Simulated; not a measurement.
## ZrS2 (2H monolayer): the G0W0 gap against the k mesh

How dense a mesh does GW need for ZrS2 (2H monolayer), and how does the time grow?

Program: an electronic-structure code. Level of theory: G0W0 on PBEsol, plane waves, PAW; PAW set soft_1. Results are calculated unless marked as measured.

This is a report of a sequence of runs, with most program output left out.

**1. The structure**

The cell holds 3 atoms: 1 Zr and 2 S. Cell: a = 3.525 Å, b = 3.525 Å, c = 29.500 Å, α = 90.0°, β = 90.0°, γ = 120.0°. Vacuum lies along c.

The structure was relaxed with PBEsol. The runs that relaxed it are not among those shown. The Coulomb interaction is cut off across the vacuum.

**2. The 3×3×1 mesh**

G0W0 replaces the xc potential by the self-energy, built once from these orbitals. Only a window of levels is corrected, while the sums run over the empty bands that the input names. This step takes PAW set soft_1 files.

The input, input.yaml:

```yaml
crystal:
  lattice:
    - [3.5252198876, 0.0, 0.0]
    - [-1.7626099438, 3.0529299766, 0.0]
    - [0.0, 0.0, 29.5]
  atoms:
    - { symbol: Zr, position: [0.3333333333, 0.6666666667, 0.5] }
    - { symbol: S, position: [0.6666666667, 0.3333333333, 0.5531178447] }
    - { symbol: S, position: [0.6666666667, 0.3333333333, 0.4468821553] }
  periodic: [true, true, false]
kpoints:
  mp_grid: { grid: [3, 3, 1] }
hamiltonian:
  xc: pbesol
  pseudopotentials: { kind: paw, paw: { folder: soft_1 }, xc_functional: pbe }
scf:
  occupations: { method: fixed }
gw:
  n_empty_bands: 286
  ecut_chi: 54.0
  qp_bands: [v2, c2]
  qp_kpoints: band_edges
  screening: { model: contour_deformation }
```

Launch:

```
> dft run input.yaml --threads 4 --pin off --max-ram 17510MiB --backend cpu --events-out ev --progress --plain --runs-dir out
```

Run time: 28 s. Hardware: 4 threads of Arm Neoverse V1, shared host; peak memory 1.8 GiB.

Numbers from this step:

```
bands summed                                 : 298
plane waves in the screening matrix          : 275
q-points in the mesh                         : 9
G0W0 gap on the mesh                         : 2.301 eV
k of the valence top                         : 0, 0.3333, 0
k of the conduction bottom                   : 0, 0.3333, 0
starting gap on the mesh                     : 1.243 eV
Z at the valence top                         : 0.6946
Z at the conduction bottom                   : 0.7153
least direct G0W0 gap on the computed points : 2.301 eV
```

The gap on the mesh goes from 1.24 eV to 2.30 eV, a correction of +1.06 eV. Between the two edge states, bare exchange in place of the xc potential would open the gap by 7.65 eV, and correlation takes back 6.59 eV.

**3. The 6×6×1 mesh**

A second mesh at equal bands and cutoff isolates the sampling error.

input.yaml, as its differences from that of step 2:

```diff
@@ -11,3 +11,3 @@
 kpoints:
-  mp_grid: { grid: [3, 3, 1] }
+  mp_grid: { grid: [6, 6, 1] }
 hamiltonian:
```

Wall time 1.7 min (4 threads); peak memory 2.4 GiB.

This step gave:

```
bands summed                                 : 298
plane waves in the screening matrix          : 275
q-points in the mesh                         : 36
G0W0 gap on the mesh                         : 2.208 eV
k of the valence top                         : 0.1667, 0.1667, 0
k of the conduction bottom                   : 0, -0.5, 0
starting gap on the mesh                     : 0.9821 eV
Z at the valence top                         : 0.7078
Z at the conduction bottom                   : 0.7290
least direct G0W0 gap on the computed points : 2.489 eV
```

Against the run with 3×3×1 mesh, 286 empty bands, screening to 54 eV, PAW set soft_1 files, the gap moves by −0.09 eV, while the start moved by −0.26 eV. A band edge is found at another k point on this mesh.

**4. The 9×9×1 mesh**

input.yaml, as its differences from that of step 3:

```diff
@@ -11,3 +11,3 @@
 kpoints:
-  mp_grid: { grid: [6, 6, 1] }
+  mp_grid: { grid: [9, 9, 1] }
 hamiltonian:
```

Run time: 5.6 min. Hardware: 4 threads; peak memory 2.3 GiB.

Numbers from this step:

- bands summed: 298
- plane waves in the screening matrix: 275
- G0W0 gap on the mesh: 2.181 eV
- k of the valence top: 0.1111, 0.1111, 0
- k of the conduction bottom: 0, 0.4444, 0
- starting gap on the mesh: 0.9326 eV
- least direct G0W0 gap on the computed points: 2.535 eV

Against the run with 6×6×1 mesh, 286 empty bands, screening to 54 eV, PAW set soft_1 files, the gap moves by −0.03 eV, while the start moved by −0.05 eV. A band edge is found at another k point on this mesh.

**5. The meshes together**

Times are wall times on 4 threads of Arm Neoverse V1, shared host, good to a factor of about two.

```
 mesh  points  irreducible  start (eV)  G0W0 (eV)  shift (eV)  mean of 1 + 4πα/V (set by the cell height)     time
3×3×1       9            3       1.243      2.301      +1.058                                        2.37     28 s
6×6×1      36            7       0.982      2.208      +1.226                                        2.23  1.7 min
9×9×1      81           12       0.933      2.181      +1.248                                        2.20  5.6 min
```

**6. Summary of results**

```yaml
3x3x1: 2.301 eV (shift +1.058)
6x6x1: 2.208 eV (shift +1.226)
9x9x1: 2.181 eV (shift +1.248)
settings: PBEsol start, 286 empty bands, 54 eV
```

What this shows: The shift is +1.06 eV on 3×3×1 and +1.25 eV on 9×9×1. On 9×9×1 the edges lie at (0.111, 0.111, 0.000) and (0.000, 0.444, 0.000), on 6×6×1 at (0.167, 0.167, 0.000) and (0.000, 0.500, 0.000), so these two shifts belong to different pairs of states. The mean of 1 + 4πα/V (set by the cell height) ranges from 2.20 to 2.37 and ends at 2.20. The starting gap changes too, by 0.31 eV, since the meshes hold different points and converge the density differently. From 9 to 81 points the time grows 12-fold. Bands and cutoff are modest here, so the values stand off the basis limit. The mesh in the plane is coarse for a sheet; gap and any exciton binding can still move on denser ones. The many-body steps are scalar-relativistic: spin-orbit coupling is not in them.

[Paths, hosts, dates, memory and timing lines, banners, echoed tables and standing remarks are left out of the program output.]

[Logs are printed without paths, hosts, clocks, repeated set-up lines and the standing remarks that a program may print on its own settings, such as how far it seeks lower states.]

[Runs of the session that timed out or met a known fault of the program may be left out.]

[Cells called generated may have been cut or substituted from an entry of the Crystallography Open Database or the Materials Project.]

[Hosts, paths, dates, database ids (printed as entryN), source tags and the programs' standing remarks are cut or masked in the printed files.]
